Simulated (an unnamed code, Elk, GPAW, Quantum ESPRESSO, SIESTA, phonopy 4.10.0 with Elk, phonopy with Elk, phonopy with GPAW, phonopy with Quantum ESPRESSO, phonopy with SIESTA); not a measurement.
# SrSi3 (Pm-3m): frozen phonons in the unit cell, part 2 of 2

Is this structure of SrSi3 (Pm-3m) stable at the zone centre, and do the programs agree?

Quantum ESPRESSO 7.5; DFT PBE, scalar-relativistic, plane waves, JTH PAW pseudopotentials (first level; the others are named where they enter).

So far, highest optical zone-centre mode (no LO-TO term) (cm⁻¹): step 5 (from forces to phonons, Quantum ESPRESSO PBE (own cell)) 259; step 8 (from forces to phonons, GPAW PBE (own cell)) 259; step 11 (force constants by phonopy, SIESTA PBE TZP) 304.

The structure was built from a prototype and need not be the compound's stable phase.

### Step 13. Forces on displaced atoms, Elk PBE

An all-electron basis needs no pseudopotential; its forces carry a basis error. Each shift is made both ways, which removes forces left at rest.

This step: DFT PBE, all-electron LAPW, scalar-relativistic valence (Elk 11.2.3 (patched)).

The input, forces.py:

```python
import os
import numpy as np
from ase.io import read, write
from ase.calculators.elk import ELK, ElkProfile
from glob import glob

def calculator(label):
    return ELK(profile=ElkProfile(command='elk', sppath=os.path.abspath('species') + '/'), directory=label, tasks=[0], xctype=20, ngridk=np.array((10, 10, 10)),
               rgkmax=8.0, gmaxvr=14.0, lmaxo=8, lmaxapw=10, stype=3, swidth=0.00367, epspot=1e-8, epsengy=1e-6, maxscl=200, mixtype=3, nempty=6)

forces = []
for name in sorted(glob('POSCAR-*')):
    atoms = read(name, format='vasp')
    atoms.calc = calculator(name.replace('POSCAR', 'disp'))
    forces.append(atoms.get_forces())
    print(name, 'energy', round(atoms.get_potential_energy(), 6), 'eV  largest force', round(float(abs(forces[-1]).max()), 5), 'eV/A', flush=True)
np.save('forces.npy', np.array(forces))
```

The input, POSCAR:

```
Sr Si
 1.0000000000000000
     4.3093196999999970    0.0000000000000000    0.0000000000000000
     0.0000000000000000    4.3093196999999970    0.0000000000000000
     0.0000000000000000    0.0000000000000000    4.3093196999999970
 Sr  Si 
   1   3
Direct
  0.0000000000000000  0.0000000000000000  0.0000000000000000
  0.0000000000000000  0.5000000000000000  0.5000000000000000
  0.5000000000000000  0.0000000000000000  0.5000000000000000
  0.5000000000000000  0.5000000000000000  0.0000000000000000
```

The input, displace.py:

```python
import phonopy
from phonopy.interface.calculator import read_crystal_structure, write_supercells_with_displacements

cell, info = read_crystal_structure('POSCAR', interface_mode='vasp')
ph = phonopy.Phonopy(cell, supercell_matrix=[1, 1, 1], primitive_matrix='P')
ph.generate_displacements(distance=0.03, is_plusminus=True)
write_supercells_with_displacements('vasp', ph.supercell, ph.supercells_with_displacements)
ph.save('phonopy_disp.yaml')
print(len(ph.supercells_with_displacements), 'displaced supercells of', len(ph.supercell), 'atoms')
```

The run is started by

```bash
$ python displace.py
$ OMP_NUM_THREADS=2 python forces.py
```

Worked out from the results:

* net force left over, by displaced cell: 0, 0, 0, 0 eV/Å

The largest force components lie between 0.11 and 0.28 eV/Å.

### Step 14. Force constants by phonopy, Elk PBE

The input, phonons.py:

```python
import numpy as np
import phonopy

ph = phonopy.load('phonopy_disp.yaml', produce_fc=False, is_nac=False)
f = np.load('forces.npy')
ph.forces = f - f.mean(axis=1, keepdims=True)
ph.produce_force_constants()
ph.symmetrize_force_constants()
ph.run_qpoints([[0, 0, 0]])
print('THz', np.round(ph.qpoints.frequencies[0], 3))
ph.set_irreps([0, 0, 0], degeneracy_tolerance=0.05)
ph.show_irreps()
```

The run is started by

```bash
$ python phonons.py
```

Worked out from the results:

* highest optical zone-centre mode (no LO-TO term): 266.6 cm⁻¹
* lowest optical zone-centre mode: -224.9 cm⁻¹

No LO-TO term; unit eigenvectors of the mass-weighted matrix. The modes at Γ (shares of kinetic energy by element, %) (negative means imaginary):

| mode | frequency (cm⁻¹) | symmetry | Sr % | Si % |
| --- | --- | --- | --- | --- |
| 1 | -224.9 | T1u | 5 | 95 |
| 2 | -224.9 | T1u | 5 | 95 |
| 3 | -224.9 | T1u | 5 | 95 |
| 4 | 0.0 | T1u | 51 | 49 |
| 5 | 0.0 | T1u | 51 | 49 |
| 6 | 0.0 | T1u | 51 | 49 |
| 7 | 197.0 | T2u | 0 | 100 |
| 8 | 197.0 | T2u | 0 | 100 |
| 9 | 197.0 | T2u | 0 | 100 |
| 10 | 266.6 | T1u | 44 | 56 |
| 11 | 266.6 | T1u | 44 | 56 |
| 12 | 266.6 | T1u | 44 | 56 |

The highest optical mode goes from 259 cm⁻¹ in the first level to 267 cm⁻¹ in the same cell.

### Step 15. Side by side: Quantum ESPRESSO PBE JTH PAW 40 (own cell) and Elk PBE

Worked out from the results:

```yaml
root_mean_square_difference: 5.95 cm⁻¹
largest_difference: 7.27 cm⁻¹
```

Optical modes, paired by symmetry label. Frequencies side by side, by row:

| q (reciprocal lattice) | mode | Quantum ESPRESSO PBE JTH PAW 40 (own cell) (cm⁻¹) | Elk PBE (cm⁻¹) |
| --- | --- | --- | --- |
| 0 0 0 | 1 | -226.5 | -224.9 |
| 0 0 0 | 2 | -226.5 | -224.9 |
| 0 0 0 | 3 | -226.5 | -224.9 |
| 0 0 0 | 7 | 189.9 | 197 |
| 0 0 0 | 8 | 189.9 | 197 |
| 0 0 0 | 9 | 189.9 | 197 |
| 0 0 0 | 10 | 259.3 | 266.6 |
| 0 0 0 | 11 | 259.3 | 266.6 |
| 0 0 0 | 12 | 259.3 | 266.6 |

The largest difference on the solved modes is 7.3 cm⁻¹, 2.8 % of the first level's highest frequency, on a mode that goes from 259 to 267 cm⁻¹.

### Step 16. The ladder

Results are set side by side.

Optical modes at the zone centre, no LO-TO term. Levels:

| level | volume (Å³/atom) | highest (cm⁻¹) | median (cm⁻¹) | lowest optical (cm⁻¹) | imaginary modes |
| --- | --- | --- | --- | --- | --- |
| Quantum ESPRESSO PBE JTH PAW 40 (own cell) | 20.01 | 259.3 | 189.9 | -226.5 | 3 |
| GPAW PBE 500 (own cell) | 20.2 | 258.6 | 190.1 | -227.9 | 3 |
| SIESTA PBE TZP | 20.01 | 304.1 | 225.5 | -232.6 | 3 |
| Elk PBE | 20.01 | 266.6 | 197 | -224.9 | 3 |

The highest mode spans 258.6 to 304.1 cm⁻¹ over the rows.

### Step 17. What came out

```yaml
space_group_after_relaxation: Pm-3m
highest_and_lowest_optical_mode_quantum_espresso_pbe_jth_paw_40_own_cell: 259 and -226 cm⁻¹
highest_and_lowest_optical_mode_gpaw_pbe_500_own_cell: 259 and -228 cm⁻¹
highest_and_lowest_optical_mode_siesta_pbe_tzp: 304 and -233 cm⁻¹
highest_and_lowest_optical_mode_elk_pbe: 267 and -225 cm⁻¹
highest_optical_zone_centre_mode_no_lo_to_term_first_level: 259.3 cm⁻¹
```

**Reading.** With Quantum ESPRESSO PBE the optical modes of SrSi3 at the zone centre run from 227i to 259 cm⁻¹, so the structure is a saddle point at this level. In the first level's cell, Elk PBE misses Quantum ESPRESSO PBE JTH PAW 40 by 2.3 %, and SIESTA PBE TZP, the farthest, misses it by 13 % of its highest frequency (root mean square). Each in its own relaxed cell, GPAW PBE 500 misses Quantum ESPRESSO PBE JTH PAW 40 by 0.36 % of its highest frequency (root mean square). Of the further levels GPAW PBE 500 (own cell) and Elk PBE stand closest, 2.5 % apart by the same measure. Elk is the one all-electron program here; Quantum ESPRESSO PBE JTH PAW 40 (own cell) comes nearest to it, within 2.3 %. Imaginary modes count as negative numbers here; near zero a small change of the force constants moves a frequency far, so these shares overstate differences in soft modes and another measure could rank the levels otherwise. Where modes are paired by rank, a crossing of modes can hide larger changes than these shares show. Every level has imaginary modes at the zone centre, so this structure is a saddle point. These are harmonic frequencies at zero temperature: anharmonic shifts and linewidths and thermal expansion are left out. In a metal the frequencies hang on the k mesh and the smearing, most of all near Kohn anomalies. The structure is a hypothetical one, built on a prototype. The electrons are smeared by 0.1 eV in the forces, which acts like an electron temperature; in a metal or semimetal, modes can move by several per cent with it and with the k mesh.

[Host names and launcher messages were left out of these logs when they were recorded.]

[Logs are printed without paths, hosts, clocks, repeated set-up lines and the standing remarks that a program may print on its own settings, such as how far it seeks lower states.]

[Hosts, paths, dates, database ids (printed as entryN), source tags and the programs' standing remarks are cut or masked in the printed files.]
